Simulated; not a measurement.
# Simulated STM of Cu(111)-(2x2)-Pb, top site

Wanted: filled- and empty-state images of Cu(111)-(2x2)-Pb, top site.

Program: an electronic-structure code. Level of theory: plane-wave DFT, PBE, built-in PAW, in the first sound run; inputs show where later runs differ. Results are calculated unless marked as measured.

**1. The starting structure**

The cell holds 17 atoms: 16 Cu and 1 Pb. Its edges and angles: a = 5.105 Å, b = 5.105 Å, c = 26.088 Å, α = 90.0°, β = 90.0°, γ = 60.0°. Vacuum lies along c.

**2. Relaxation**

The structure is relaxed first, because levels and dipoles at a surface follow the positions of the outer atoms.

The input, input.yaml:

```yaml
crystal:
  lattice:
    - [5.1053109602, 0.0, 0.0]
    - [2.5526554801, 4.4213289857, 0.0]
    - [0.0, 0.0, 26.0877582649]
  atoms:
    - { symbol: Cu, position: [0.0, 0.0, 0.3258233196] }
    - { symbol: Cu, position: [0.0, 0.5, 0.3258233196] }
    - { symbol: Cu, position: [0.5, 0.0, 0.3258233196] }
    - { symbol: Cu, position: [0.5, 0.5, 0.3258233196] }
    - { symbol: Cu, position: [0.16666667, 0.16666667, 0.405716519] }
    - { symbol: Cu, position: [0.16666667, 0.66666667, 0.405716519] }
    - { symbol: Cu, position: [0.66666667, 0.16666667, 0.405716519] }
    - { symbol: Cu, position: [0.66666667, 0.66666667, 0.405716519] }
    - { symbol: Cu, position: [0.33333333, 0.33333333, 0.4856097184] }
    - { symbol: Cu, position: [0.33333333, 0.83333333, 0.4856097184] }
    - { symbol: Cu, position: [0.83333333, 0.33333333, 0.4856097184] }
    - { symbol: Cu, position: [0.83333333, 0.83333333, 0.4856097184] }
    - { symbol: Cu, position: [0.0, 0.0, 0.5655029177] }
    - { symbol: Cu, position: [0.0, 0.5, 0.5655029177] }
    - { symbol: Cu, position: [0.5, 0.0, 0.5655029177] }
    - { symbol: Cu, position: [0.5, 0.5, 0.5655029177] }
    - { symbol: Pb, position: [0.0, 0.0, 0.6741766804] }
kpoints:
  mp_grid: { grid: [6, 6, 1] }
hamiltonian:
  xc: pbe
scf:
  occupations: { method: fermi_dirac, width: 0.1 }
  convergence: { dr2_threshold: 1.0e-08 }
efield:
  axis: 3
  dipole_correction: true
  ramp_position: 0.97
  ramp_width: 0.06
relax:
  f_tol: 0.015
  max_steps: 90
  constraints: [{ sites: [0, 1, 2, 3, 4, 5, 6, 7] }]
output:
  write_potential: true
  write_density: true
  volumetric_format: npy
```

Command:

```console
$ dft run input.yaml --threads 4 --pin off --max-ram 12288MiB --backend cpu --events-out ev --progress --plain --runs-dir out
```

Then come: band densities for the images; varying the input; the same run with other settings. Settings of the main run: cutoff 420 eV, 12×12×1 k-mesh, Fermi-Dirac occupations, smearing width 0.05 eV, surface Cu(111)-(2x2)-Pb, top site, biases (-0.05, -0.4, -1.2, 0.05, 0.4, 1.2) V, heights (3, 4.5) Å, PAW set soft 2.

**Question.** What will these runs give for the filled states, sample bias -0.05 V, setpoint the mean density at 4.5 Å?

The bright spots lie over Pb in the filled states and over Pb in the empty states, with corrugations from 0.25 to 1.1 Å. Between 3 and 5 Å the density falls as exp(−2κz) with κ from 0.94 to 1.10 Å⁻¹, so the current drops by a factor of 6.6 to 9.1 per ångström. Windows of 0.1 eV or less hold few states of the mesh, so their images are sensitive to sampling.

```
work function                                                          : 3.79 eV
filled states, sample bias -0.05 V, setpoint the mean density at 3 Å   : corrugation 0.56 Å, highest over Pb
filled states, sample bias -0.05 V, setpoint the mean density at 4.5 Å : corrugation 0.25 Å, highest over Pb
filled states, sample bias -0.4 V, setpoint the mean density at 3 Å    : corrugation 0.67 Å, highest over Pb
filled states, sample bias -0.4 V, setpoint the mean density at 4.5 Å  : corrugation 0.31 Å, highest over Pb
filled states, sample bias -1.2 V, setpoint the mean density at 3 Å    : corrugation 0.80 Å, highest over Pb
filled states, sample bias -1.2 V, setpoint the mean density at 4.5 Å  : corrugation 0.37 Å, highest over Pb
empty states, sample bias +0.05 V, setpoint the mean density at 3 Å    : corrugation 1.1 Å, highest over Pb
empty states, sample bias +0.05 V, setpoint the mean density at 4.5 Å  : corrugation 0.32 Å, highest over Pb
empty states, sample bias +0.4 V, setpoint the mean density at 3 Å     : corrugation 0.76 Å, highest over Pb
empty states, sample bias +0.4 V, setpoint the mean density at 4.5 Å   : corrugation 0.32 Å, highest over Pb
empty states, sample bias +1.2 V, setpoint the mean density at 3 Å     : corrugation 0.69 Å, highest over Pb
empty states, sample bias +1.2 V, setpoint the mean density at 4.5 Å   : corrugation 0.31 Å, highest over Pb
```

The Tersoff-Hamann model takes an s-wave tip and leaves out forces between tip and sample. The in-plane cell was held at the value typed in, not relaxed. Spin-orbit coupling is left out, which matters for the bands of elements this heavy.

Wall times in the study that this comes from, which may hold more runs than are used here (PBE, Cu16Pb, 17 atoms), all on 4 threads of Intel Xeon 6975P-C (Granite Rapids), shared host:

| run | k-mesh | cutoff | wall time |
| --- | --- | --- | --- |
| relaxation of atoms | 6×6×1 | 420 eV | 89 s |
| SCF and DOS | 12×12×1 | 420 eV | 60 s |
| SCF (altered settings) | 4×4×1 | 420 eV | 13 s |
| SCF (altered settings) | 12×12×1 | 250 eV | 28 s |

[Logs are printed without paths, hosts, clocks, repeated set-up lines and the standing remarks that a program may print on its own settings, such as how far it seeks lower states.]

[Hosts, paths, dates, database ids (printed as entryN), source tags and the programs' standing remarks are cut or masked in the printed files.]
